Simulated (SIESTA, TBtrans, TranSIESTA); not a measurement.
# 1,3-propanediamine between two Cu chains: electron transport, part 3 of 5

Wanted: T(E) and the current-voltage curve of 1,3-propanediamine between two Cu chains. The current runs along the third cell vector; the first and last atoms are layers of the leads.

SIESTA 5.4.2, TranSIESTA 5.4.2 and TBtrans 5.4.2; PBEsol, numerical atomic orbitals (SZP), PseudoDojo norm-conserving files converted to PSML; Green functions with half-infinite leads (the session's first sound run).

So far. Step 2 (One principal layer of the lead): SIESTA lists orbital radii in bohr. The longest on the lead's atoms, 6.25 bohr, is 3.31 Å, so two such orbitals overlap up to 6.62 Å; the nearest atoms of layers two apart are 11.50 Å apart. The projectors of the pseudopotentials let the Hamiltonian reach a little farther than the overlap. Step 3 (Self-consistent junction, 0 V): The open region is not held to a fixed charge; it ends 0.17 electron under neutrality, which is much: levels can be shifted.

In doubt: a PseudoDojo file used here is known to give poor structures and forces, which bears on pressures, cells, forces and phonons.

**4. Transmission at zero bias**

This step: PBEsol, numerical atomic orbitals (SZP), PseudoDojo norm-conserving files converted to PSML; open system by non-equilibrium Green functions (TBtrans 5.4.2).

T(E) comes from the Green function of the saved Hamiltonian with both leads attached, energy by energy.

Contents of TBT.fdf:

```
TS.Voltage 0 eV
%block TBT.k
  1 0 0 0.0
  0 1 0 0.0
  0 0 1 0.0
%endblock TBT.k
%block TBT.Contour.line
  from -2.0125 eV to 2.0125 eV
  delta 0.025 eV
  method mid-rule
%endblock TBT.Contour.line
TBT.T.Bulk true
TBT.DOS.Gf true
TBT.T.Eig 3
TBT.Elecs.Eta 0.0001 eV
TBT.DOS.A true
TBT.Current.Orb true
%include DEV.fdf
```

Started as:

```sh
$ OMP_NUM_THREADS=1 mpirun -n 2 tbtrans TBT.fdf > main.tbt0.out
```

The log of the run:

```text
[set-up: chosen lines alone; mixer, timer, moment and ruler lines and repeats of a warning are left out throughout]
                           *  WELCOME TO TBtrans  *
reinit: Reading from file TBT.fdf
reinit: System Label: DEV
tbt: Number of transport k-points = 1
tbt: Electronic temperature (reference)             =  300.0000 K
tbt: No applied bias
tbt:           >> Electrodes <<
tbt: >> Left
tbt:   Chemical shift                               =    0.000000 eV
tbt:   Electronic temperature                       =  300.000000 K
tbt:   Electrode self-energy imaginary Eta          =  0.1000E-03 eV
tbt: >> Right
tbt:   Chemical shift                               =    0.000000 eV
tbt:   Electronic temperature                       =  300.000000 K
tbt:   Electrode self-energy imaginary Eta          =  0.1000E-03 eV
ts:              >> TBtrans contour <<
 Left principal cell is perfect!
 Right principal cell is perfect!
Region (19): [A]-device
  [ 5 -- 23 ]
  [ 1 -- 4 ]
  [ 5 -- 6 ]
  [ 24 -- 27 ]
  [ 22 -- 23 ]
Region (4): [TRI] device region
tbt: [memory] sum of electrode and sparse: 948.363 kB
tbt: Estimated file size of DEV.TBT.nc: 8.060 MB
[...]
Currents (ensure entire Fermi function window):
Left -> Right, V [V] / I [A]:  0.00000     V /  0.00000     A
Left -> Right, V [V] / P [W]:  0.00000     V /  0.00000     W
```

The job ended after 2 s (2 MPI ranks of Arm Neoverse V2, shared host; peak memory 0.22 GiB).

Numbers from this step:

```
transmission at the Fermi level : 0.01058
open channels of the lead       : 0.9995
conductance                     : 0.01047 G₀
thermopower                     : 27.16 μV/K
```

One spin. Transmission against energy, zero at the Fermi level:

energy (eV), log10 transmission and a bar from the least value:
```
   -2.000       -4.9 
   -1.800       -3.9 #######
   -1.650       -0.4 ##############################
   -1.600       -1.1 #########################
   -1.400       -1.6 ######################
   -1.200       -2.0 ###################
   -1.050       -1.2 #########################
   -1.000       -2.7 ###############
   -0.800       -2.1 ##################
   -0.600       -2.1 ###################
   -0.400       -2.0 ###################
   -0.200       -1.9 ####################
    0.000       -2.0 ###################
    0.200       -2.4 #################
    0.400       -2.7 ###############
    0.600       -2.9 #############
    0.800       -3.2 ###########
    1.000       -3.8 #######
    1.200       -4.7 #
    1.400       -3.1 ############
    1.600       -2.2 ##################
    1.800       -1.4 #######################
    2.000       -0.5 #############################
```

Mulliken DOS an atom, one spin over height of the atomic layer and energy from the Fermi level.

log10 of the mean of each cell in states/eV. Values, 12 rows by 9 columns:
```
-1.1 -0.9 -1.2 -1.5 -1.4 -1.5 -1.2 -0.9 -1.1
-1.0 -1.2 -1.9 -2.1 -2.2 -2.1 -1.9 -1.2 -1.0
-1.0 -1.2 -2.1 -2.4 -2.6 -2.4 -2.1 -1.2 -1.0
-0.9 -1.2 -2.2 -2.5 -2.9 -2.5 -2.2 -1.2 -0.9
-0.8 -1.1 -2.3 -2.6 -3.1 -2.6 -2.3 -1.1 -0.8
-0.5 -1.0 -2.2 -2.7 -3.1 -2.7 -2.2 -1.0 -0.5
 0.6 -0.3 -2.1 -2.6 -2.8 -2.6 -2.1 -0.3  0.6
 0.4 -0.2 -2.2 -2.6 -2.9 -2.6 -2.2 -0.2  0.4
 0.1  0.0 -2.1 -2.6 -3.0 -2.6 -2.1  0.0  0.1
-0.1  0.6 -1.7 -2.3 -2.7 -2.3 -1.7  0.6 -0.1
 0.0  0.5 -1.7 -2.4 -2.4 -2.4 -1.7  0.5  0.0
-0.5 -0.1 -2.2 -2.9 -3.1 -2.9 -2.2 -0.1 -0.5
```
Columns: height of the atomic layer (Å) from 10.3 to 23.5 (not evenly spaced); rows upwards: energy from the Fermi level (eV) from -2 to 2.

One spin. Table of open channels of the lead by energy, zero at the Fermi level:

energy (eV), open channels of the lead and a bar from the least value:
```
   -2.000       1.00 
   -1.900       1.00 
   -1.800       1.00 
   -1.700       1.00 
   -1.600       2.97 ############
   -1.500       2.99 ############
   -1.400       3.00 ############
   -1.300       3.00 ############
   -1.200       3.00 ############
   -1.100       3.00 ############
   -1.000       3.00 ############
   -0.900       3.00 ############
   -0.800       4.99 ########################
   -0.700       4.00 ##################
   -0.600       4.00 ##################
   -0.500       5.98 ##############################
   -0.400       5.98 ##############################
   -0.300       5.98 ##############################
   -0.200       4.00 ##################
   -0.100       3.99 ##################
    0.000       1.00 
    0.100       1.00 
    0.200       1.00 
    0.300       1.00 
    0.400       1.00 
    0.500       1.00 
    0.600       1.00 
    0.700       1.00 
    0.800       1.00 
    0.900       1.00 
    1.000       1.00 
    1.100       1.00 
    1.200       1.00 
    1.300       1.00 
    1.400       1.00 
    1.500       1.00 
    1.600       1.00 
    1.700       1.00 
    1.800       1.00 
    1.900       1.00 
    2.000       1.00
```

The eigenchannel transmission by energy, zero at the Fermi level:

| energy (eV) | channel 1 | channel 2 | channel 3 |
| --- | --- | --- | --- |
| -2.000 | 1.3e-5 | 2.0e-13 | 1.0e-15 |
| -1.900 | 1.7e-5 | 1.6e-12 | 1.0e-15 |
| -1.800 | 1.3e-4 | 6.0e-12 | 2.5e-14 |
| -1.700 | 0.0140 | 1.6e-11 | 5.5e-12 |
| -1.600 | 0.0819 | 5.0e-4 | 1.4e-6 |
| -1.500 | 0.0348 | 2.0e-4 | 2.7e-7 |
| -1.400 | 0.0234 | 9.7e-5 | 6.3e-5 |
| -1.300 | 0.0155 | 6.9e-4 | 6.3e-5 |
| -1.200 | 0.00783 | 0.00238 | 4.7e-5 |
| -1.100 | 0.0205 | 2.9e-4 | 1.9e-5 |
| -1.000 | 0.00205 | 1.5e-5 | 2.6e-6 |
| -0.900 | 0.00611 | 6.0e-5 | 3.4e-5 |
| -0.800 | 0.00750 | 1.4e-4 | 3.9e-5 |
| -0.700 | 0.00784 | 1.7e-4 | 4.4e-5 |
| -0.600 | 0.00835 | 2.3e-4 | 5.1e-5 |
| -0.500 | 0.00892 | 2.9e-4 | 6.1e-5 |
| -0.400 | 0.00962 | 3.6e-4 | 7.5e-5 |
| -0.300 | 0.0104 | 4.2e-4 | 9.0e-5 |
| -0.200 | 0.0113 | 4.6e-4 | 1.0e-4 |
| -0.100 | 0.0110 | 4.1e-4 | 9.0e-5 |
| 0.000 | 0.0106 | 1.7e-9 | 1.4e-10 |
| 0.100 | 0.00580 | 1.9e-11 | 8.4e-13 |
| 0.200 | 0.00395 | 4.4e-12 | 1.4e-13 |
| 0.300 | 0.00290 | 2.0e-12 | 4.4e-14 |
| 0.400 | 0.00221 | 1.2e-12 | 1.9e-14 |
| 0.500 | 0.00169 | 9.8e-13 | 1.1e-14 |
| 0.600 | 0.00127 | 9.5e-13 | 6.9e-15 |
| 0.700 | 9.2e-4 | 1.1e-12 | 5.1e-15 |
| 0.800 | 6.1e-4 | 1.6e-12 | 4.2e-15 |
| 0.900 | 3.6e-4 | 3.1e-12 | 3.8e-15 |
| 1.000 | 1.5e-4 | 8.7e-12 | 3.7e-15 |
| 1.100 | 2.3e-5 | 7.7e-11 | 3.9e-15 |
| 1.200 | 1.8e-5 | 1.5e-10 | 4.5e-15 |
| 1.300 | 2.4e-4 | 1.9e-11 | 5.6e-15 |
| 1.400 | 8.9e-4 | 9.2e-12 | 7.6e-15 |
| 1.500 | 0.00241 | 7.2e-12 | 1.1e-14 |
| 1.600 | 0.00588 | 7.4e-12 | 1.7e-14 |
| 1.700 | 0.0141 | 9.4e-12 | 3.0e-14 |
| 1.800 | 0.0355 | 1.5e-11 | 5.6e-14 |
| 1.900 | 0.102 | 2.9e-11 | 1.2e-13 |
| 2.000 | 0.344 | 7.5e-11 | 2.9e-13 |

The conductance is 0.0105 G0. By hand: With G0 = 2e²/h = 77.48 µS, G = 0.0105 × 77.48 µS = 0.811 µS, a resistance of 1.23 MΩ.

(Part 3 of 5 ends here.)

[Logs are printed without paths, hosts, clocks, repeated set-up lines and the standing remarks that a program may print on its own settings, such as how far it seeks lower states.]

[Hosts, paths, dates, database ids (printed as entryN), source tags and the programs' standing remarks are cut or masked in the printed files.]

[The hand estimate by Mott's formula is printed only where it lies within 25 % of the full integral.]
